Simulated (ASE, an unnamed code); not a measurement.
## Neighbourhoods of single atoms in random wurtzite alloy of AlN and GaN (72 atoms)

The cell holds 72 atoms: 27 Ga, 36 N and 9 Al. Its edges and angles: a = 9.509 Å, b = 9.509 Å, c = 10.268 Å, α = 90.0°, β = 90.0°, γ = 120.0°. It derives from AlN (wurtzite) and GaN, repeated 3×3×2. Wurtzite AlN, 3 x 3 x 2 conventional cells, 27 of 36 Al sites given to Ga at random (x = 0.750), lattice by Vegard's rule (a = 3.17 Å, c = 5.134 Å); not relaxed, displaced by a Gaussian of 0.02 Å.

Computed with the unnamed code: Kohn-Sham DFT, PBEsol, PAW (set soft_2), plane waves; cutoff 420 eV, Γ point, fermi-dirac smearing of 0.05 eV. Geometry: the geometry as built.

The whole cell was solved; only parts of it are printed.

The surroundings of Ga69, which bears the longest force, nearest first, numbered as they follow in the input and with coordinates relative to it.

| atom | x | y | z | distance (Å) | bonds | Löwdin charge (e) | Fx | Fy | Fz (eV/Å) |
| --- | --- | --- | --- | --- | --- | --- | --- | --- | --- |
| Ga69 | 0.00 | 0.00 | 0.00 | 0.00 | 4 | 0.76 | -0.40 | 1.22 | -0.91 |
| N62 | 1.56 | -0.85 | 0.60 | 1.88 | 4 | -0.74 | -0.26 | -1.08 | 0.18 |
| N38 | -1.59 | -0.81 | 0.59 | 1.88 | 4 | -0.80 | -0.99 | -0.48 | 0.03 |
| N70 | 0.00 | 1.87 | 0.56 | 1.95 | 4 | -0.73 | -0.44 | 0.02 | 0.61 |
| N68 | -0.01 | 0.04 | -1.97 | 1.97 | 4 | -0.87 | -0.27 | -1.06 | -0.49 |
| Ga63 | 1.54 | -0.87 | 2.53 | 3.08 | 4 | 0.77 | 0.31 | -0.03 | 0.43 |
| Ga21 | 3.10 | 0.02 | 0.00 | 3.10 | 4 | 0.76 | 1.08 | 0.59 | -0.65 |
| Ga61 | 1.54 | -2.70 | -0.06 | 3.11 | 4 | 0.77 | 0.19 | 0.09 | 0.34 |
| Ga39 | -1.57 | -0.83 | 2.56 | 3.12 | 4 | 0.76 | -0.99 | -0.47 | -0.42 |
| Ga37 | -1.59 | -2.68 | -0.01 | 3.12 | 4 | 0.75 | -0.33 | -0.07 | 0.10 |
| Ga71 | -0.04 | 1.88 | 2.53 | 3.15 | 4 | 0.76 | 0.49 | 0.11 | -0.08 |
| Al59 | 1.54 | -0.88 | -2.60 | 3.15 | 4 | 1.09 | 0.40 | 0.33 | 0.27 |
| N72 | -0.05 | 0.04 | 3.16 | 3.16 | 4 | -0.73 | 0.86 | 0.62 | 0.37 |
| Al35 | -1.60 | -0.89 | -2.61 | 3.19 | 4 | 1.08 | -0.27 | 0.81 | 0.45 |
| Ga67 | -0.03 | 1.86 | -2.60 | 3.20 | 4 | 0.76 | -0.09 | 0.09 | 0.18 |
| Al45 | -3.20 | 0.04 | -0.03 | 3.20 | 4 | 1.11 | -0.10 | 0.28 | -0.04 |
| Ga5 | 1.56 | 2.81 | -0.04 | 3.21 | 4 | 0.76 | 0.01 | 0.00 | 0.04 |
| Ga53 | -1.62 | 2.82 | 0.00 | 3.26 | 4 | 0.76 | 0.09 | -0.40 | -0.33 |
| N36 | -1.62 | -2.67 | -1.94 | 3.68 | 4 | -0.93 | 0.11 | -0.52 | -1.33 |
| N30 | -0.01 | -3.64 | 0.58 | 3.68 | 4 | -0.73 | -0.34 | 0.52 | 0.30 |
| N20 | 3.12 | 0.03 | -1.98 | 3.70 | 4 | -0.86 | -0.69 | 0.52 | -0.21 |
| N60 | 1.57 | -2.70 | -1.98 | 3.70 | 4 | -0.86 | -0.89 | 0.38 | -0.71 |
| N22 | 3.15 | 1.88 | 0.62 | 3.71 | 4 | -0.73 | -0.17 | -0.01 | -0.51 |
| N52 | -1.59 | 2.78 | -1.95 | 3.75 | 4 | -0.73 | -0.59 | 0.31 | -0.18 |
| N4 | 1.52 | 2.81 | -1.98 | 3.76 | 4 | -0.87 | 1.27 | 0.43 | -0.46 |
| N44 | -3.21 | 0.05 | -1.98 | 3.77 | 4 | -0.86 | 0.81 | -0.81 | 0.65 |
| N46 | -3.23 | 1.87 | 0.61 | 3.78 | 4 | -0.80 | 0.76 | -0.81 | -0.46 |

The column of bonds counts only the pairs N-Ga within 2.38 Å, N-Al within 2.38 Å; other neighbours, such as metal atoms beside each other in a compound, aren't counted, and periodic images can show an atom twice.

Local excerpt of 48 atoms (numbers count through the whole input) about Al27, one of the 9 Al atoms; x, y, z are measured from there.

| atom | x | y | z | distance (Å) | bonds | Löwdin charge (e) | Fx | Fy | Fz (eV/Å) |
| --- | --- | --- | --- | --- | --- | --- | --- | --- | --- |
| Al27 | 0.00 | 0.00 | 0.00 | 0.00 | 4 | 1.08 | -0.01 | -0.77 | 0.62 |
| N60 | 1.60 | 0.87 | 0.63 | 1.93 | 4 | -0.86 | -0.89 | 0.38 | -0.71 |
| N26 | 0.02 | -0.04 | -1.93 | 1.93 | 4 | -0.87 | -0.27 | -0.84 | 0.75 |
| N36 | -1.59 | 0.90 | 0.67 | 1.95 | 4 | -0.93 | 0.11 | -0.52 | -1.33 |
| N28 | -0.02 | -1.88 | 0.66 | 1.99 | 4 | -0.86 | -0.52 | 0.79 | -0.81 |
| Al35 | -1.57 | 2.68 | 0.01 | 3.11 | 4 | 1.08 | -0.27 | 0.81 | 0.45 |
| Ga33 | -1.55 | 0.87 | -2.55 | 3.11 | 4 | 0.74 | -0.62 | 0.31 | -0.30 |
| Al59 | 1.57 | 2.69 | 0.01 | 3.11 | 4 | 1.09 | 0.40 | 0.33 | 0.27 |
| Ga61 | 1.57 | 0.87 | 2.55 | 3.12 | 4 | 0.77 | 0.19 | 0.09 | 0.34 |
| Ga57 | 1.58 | 0.87 | -2.57 | 3.14 | 4 | 0.76 | 0.24 | 0.36 | 0.16 |
| Al25 | 0.03 | -1.86 | -2.54 | 3.15 | 4 | 1.10 | -0.54 | -0.39 | 0.22 |
| Al3 | -3.17 | -0.04 | 0.00 | 3.17 | 4 | 1.09 | -0.16 | 0.18 | 0.50 |
| Ga37 | -1.56 | 0.89 | 2.61 | 3.17 | 4 | 0.75 | -0.33 | -0.07 | 0.10 |
| Ga51 | 3.19 | -0.04 | 0.00 | 3.19 | 4 | 0.76 | -0.12 | -0.41 | 0.08 |
| N30 | 0.02 | -0.06 | 3.19 | 3.19 | 4 | -0.73 | -0.34 | 0.52 | 0.30 |
| Al19 | -1.60 | -2.78 | 0.06 | 3.21 | 4 | 1.08 | 0.08 | -0.24 | -0.46 |
| Ga29 | 0.01 | -1.89 | 2.61 | 3.22 | 4 | 0.76 | -0.39 | -0.02 | -0.52 |
| Ga43 | 1.57 | -2.81 | 0.02 | 3.22 | 4 | 0.75 | 0.17 | 0.44 | 0.64 |
| N58 | 1.58 | 2.71 | -1.90 | 3.66 | 4 | -0.80 | -0.13 | -0.16 | 0.32 |
| N68 | 0.02 | 3.61 | 0.64 | 3.67 | 4 | -0.87 | -0.27 | -1.06 | -0.49 |
| N34 | -1.58 | 2.73 | -1.91 | 3.69 | 4 | -0.80 | -0.25 | -0.46 | 0.55 |
| N42 | 1.59 | -2.79 | -1.87 | 3.71 | 4 | -0.80 | -0.40 | 0.46 | -1.26 |
| N2 | -3.18 | -0.02 | -1.92 | 3.72 | 4 | -0.80 | 0.44 | 0.14 | 0.71 |
| N50 | 3.19 | -0.02 | -1.96 | 3.74 | 4 | -0.73 | -0.45 | -0.15 | 0.50 |
| N18 | -1.58 | -2.80 | -1.94 | 3.75 | 4 | -0.85 | 0.73 | 0.57 | 0.88 |
| N4 | -3.21 | -1.86 | 0.63 | 3.76 | 4 | -0.87 | 1.27 | 0.43 | -0.46 |
| N52 | 3.20 | -1.88 | 0.66 | 3.77 | 4 | -0.73 | -0.59 | 0.31 | -0.18 |
| Ga65 | -0.01 | 3.62 | -2.53 | 4.42 | 4 | 0.76 | 0.15 | 0.54 | -0.11 |
| Ga69 | 0.03 | 3.57 | 2.61 | 4.43 | 4 | 0.76 | -0.40 | 1.22 | -0.91 |
| Ga1 | -3.16 | -1.85 | -2.54 | 4.46 | 4 | 0.75 | 0.26 | -0.02 | -0.43 |
| Ga49 | 3.19 | -1.84 | -2.53 | 4.47 | 4 | 0.77 | -0.49 | -0.39 | -0.21 |
| Ga5 | -3.16 | -1.86 | 2.58 | 4.48 | 4 | 0.76 | 0.01 | 0.00 | 0.04 |
| Ga53 | 3.16 | -1.84 | 2.61 | 4.50 | 4 | 0.76 | 0.09 | -0.40 | -0.33 |
| N54 | 3.13 | -0.01 | 3.24 | 4.50 | 4 | -0.73 | 0.68 | -0.10 | -0.13 |
| N62 | 1.59 | 2.73 | 3.22 | 4.51 | 4 | -0.74 | -0.26 | -1.08 | 0.18 |
| N38 | -1.56 | 2.76 | 3.21 | 4.51 | 4 | -0.80 | -0.99 | -0.48 | 0.03 |
| N6 | -3.19 | -0.02 | 3.21 | 4.53 | 4 | -0.80 | 0.40 | 0.09 | 0.50 |
| N46 | 1.56 | -2.79 | 3.23 | 4.54 | 4 | -0.80 | 0.76 | -0.81 | -0.46 |
| N22 | -1.58 | -2.79 | 3.23 | 4.55 | 4 | -0.73 | -0.17 | -0.01 | -0.51 |
| N64 | 1.58 | 0.86 | -4.48 | 4.82 | 4 | -0.73 | 0.39 | 0.25 | -0.36 |
| N20 | 3.15 | 3.60 | 0.64 | 4.83 | 4 | -0.86 | -0.69 | 0.52 | -0.21 |
| N32 | -0.01 | -1.87 | -4.47 | 4.84 | 4 | -0.80 | 0.61 | 0.23 | 0.73 |
| N44 | -3.18 | 3.62 | 0.64 | 4.86 | 4 | -0.86 | 0.81 | -0.81 | 0.65 |
| N12 | 4.74 | 0.89 | 0.65 | 4.87 | 4 | -0.79 | 0.96 | -0.55 | -0.79 |
| N40 | -1.57 | 0.89 | -4.52 | 4.87 | 4 | -0.79 | -0.77 | -0.50 | 0.02 |
| N12 | -4.77 | 0.89 | 0.65 | 4.90 | 4 | -0.79 | 0.96 | -0.55 | -0.79 |
| N44 | 1.57 | -4.62 | 0.64 | 4.92 | 4 | -0.86 | 0.81 | -0.81 | 0.65 |
| N20 | -1.60 | -4.63 | 0.64 | 4.94 | 4 | -0.86 | -0.69 | 0.52 | -0.21 |

The column of bonds counts only the pairs N-Ga within 2.38 Å, N-Al within 2.38 Å; other neighbours, such as metal atoms beside each other in a compound, aren't counted, and periodic images can show an atom twice.

A closer look about N36, whose charge lies farthest from its element's mean: 27 atoms, nearest first, numbered in the order of the input, with positions taken from that point.

| atom | x | y | z | distance (Å) | bonds | Löwdin charge (e) | Fx | Fy | Fz (eV/Å) |
| --- | --- | --- | --- | --- | --- | --- | --- | --- | --- |
| N36 | 0.00 | 0.00 | 0.00 | 0.00 | 4 | -0.93 | 0.11 | -0.52 | -1.33 |
| Al35 | 0.02 | 1.77 | -0.66 | 1.90 | 4 | 1.08 | -0.27 | 0.81 | 0.45 |
| Ga37 | 0.03 | -0.01 | 1.93 | 1.93 | 4 | 0.75 | -0.33 | -0.07 | 0.10 |
| Al27 | 1.59 | -0.90 | -0.67 | 1.95 | 4 | 1.08 | -0.01 | -0.77 | 0.62 |
| Al3 | -1.58 | -0.94 | -0.67 | 1.96 | 4 | 1.09 | -0.16 | 0.18 | 0.50 |
| N30 | 1.61 | -0.97 | 2.52 | 3.14 | 4 | -0.73 | -0.34 | 0.52 | 0.30 |
| N38 | 0.03 | 1.86 | 2.53 | 3.14 | 4 | -0.80 | -0.99 | -0.48 | 0.03 |
| N6 | -1.60 | -0.93 | 2.54 | 3.14 | 4 | -0.80 | 0.40 | 0.09 | 0.50 |
| N44 | -1.59 | 2.72 | -0.04 | 3.15 | 4 | -0.86 | 0.81 | -0.81 | 0.65 |
| N68 | 1.61 | 2.71 | -0.03 | 3.15 | 4 | -0.87 | -0.27 | -1.06 | -0.49 |
| N34 | 0.01 | 1.82 | -2.58 | 3.16 | 4 | -0.80 | -0.25 | -0.46 | 0.55 |
| N2 | -1.59 | -0.92 | -2.59 | 3.18 | 4 | -0.80 | 0.44 | 0.14 | 0.71 |
| N12 | -3.18 | -0.02 | -0.02 | 3.18 | 4 | -0.79 | 0.96 | -0.55 | -0.79 |
| N60 | 3.19 | -0.03 | -0.04 | 3.19 | 4 | -0.86 | -0.89 | 0.38 | -0.71 |
| N28 | 1.57 | -2.78 | -0.01 | 3.20 | 4 | -0.86 | -0.52 | 0.79 | -0.81 |
| N4 | -1.62 | -2.76 | -0.04 | 3.20 | 4 | -0.87 | 1.27 | 0.43 | -0.46 |
| N26 | 1.61 | -0.94 | -2.60 | 3.20 | 4 | -0.87 | -0.27 | -0.84 | 0.75 |
| Ga33 | 0.04 | -0.03 | -3.23 | 3.23 | 4 | 0.74 | -0.62 | 0.31 | -0.30 |
| Al45 | -1.58 | 2.71 | 1.91 | 3.67 | 4 | 1.11 | -0.10 | 0.28 | -0.04 |
| Ga69 | 1.62 | 2.67 | 1.94 | 3.68 | 4 | 0.76 | -0.40 | 1.22 | -0.91 |
| Ga61 | 3.16 | -0.03 | 1.88 | 3.68 | 4 | 0.77 | 0.19 | 0.09 | 0.34 |
| Ga13 | -3.17 | 0.01 | 1.88 | 3.68 | 4 | 0.75 | -0.35 | -0.53 | 0.58 |
| Al59 | 3.16 | 1.78 | -0.66 | 3.69 | 4 | 1.09 | 0.40 | 0.33 | 0.27 |
| Ga5 | -1.57 | -2.76 | 1.90 | 3.70 | 4 | 0.76 | 0.01 | 0.00 | 0.04 |
| Ga11 | -3.18 | 1.79 | -0.67 | 3.71 | 4 | 0.75 | -0.01 | 0.34 | 0.34 |
| Al19 | -0.01 | -3.69 | -0.62 | 3.74 | 4 | 1.08 | 0.08 | -0.24 | -0.46 |
| Ga29 | 1.60 | -2.79 | 1.93 | 3.75 | 4 | 0.76 | -0.39 | -0.02 | -0.52 |

The column of bonds counts only the pairs N-Ga within 2.38 Å, N-Al within 2.38 Å; other neighbours, such as metal atoms beside each other in a compound, aren't counted, and periodic images can show an atom twice.

Length of the force by element:

| element | coordination | atoms | mean length of the force (eV/Å) | spread | least | most |
| --- | --- | --- | --- | --- | --- | --- |
| Al | all | 9 | 0.664 | 0.214 | 0.301 | 0.992 |
| Ga | all | 27 | 0.637 | 0.367 | 0.0378 | 1.57 |
| N | all | 36 | 0.980 | 0.295 | 0.375 | 1.43 |

Löwdin charges by element (they lack the spilled electrons, 0.022 e an atom on average):

| element | coordination | atoms | mean charge (e) | spread | least | most |
| --- | --- | --- | --- | --- | --- | --- |
| Al | all | 9 | 1.09 | 0.0104 | 1.08 | 1.11 |
| Ga | all | 27 | 0.758 | 0.0061 | 0.745 | 0.767 |
| N | all | 36 | -0.797 | 0.056 | -0.929 | -0.727 |

Only the Γ point is sampled, in a cell whose shortest periodic width is 8 Å. The Löwdin charges lack the electrons that the projection spills, 0.022 e an atom on average.

Measured cost: 6.1 s on 8 threads of Arm Neoverse V2, shared host (unnamed code, SCF and DOS, PBEsol, AlGa3N4, 72 atoms, k-mesh 1×1×1, cutoff 420 eV).

[Hosts, paths, dates, database ids (printed as entryN), source tags and the programs' standing remarks are cut or masked in the printed files.]
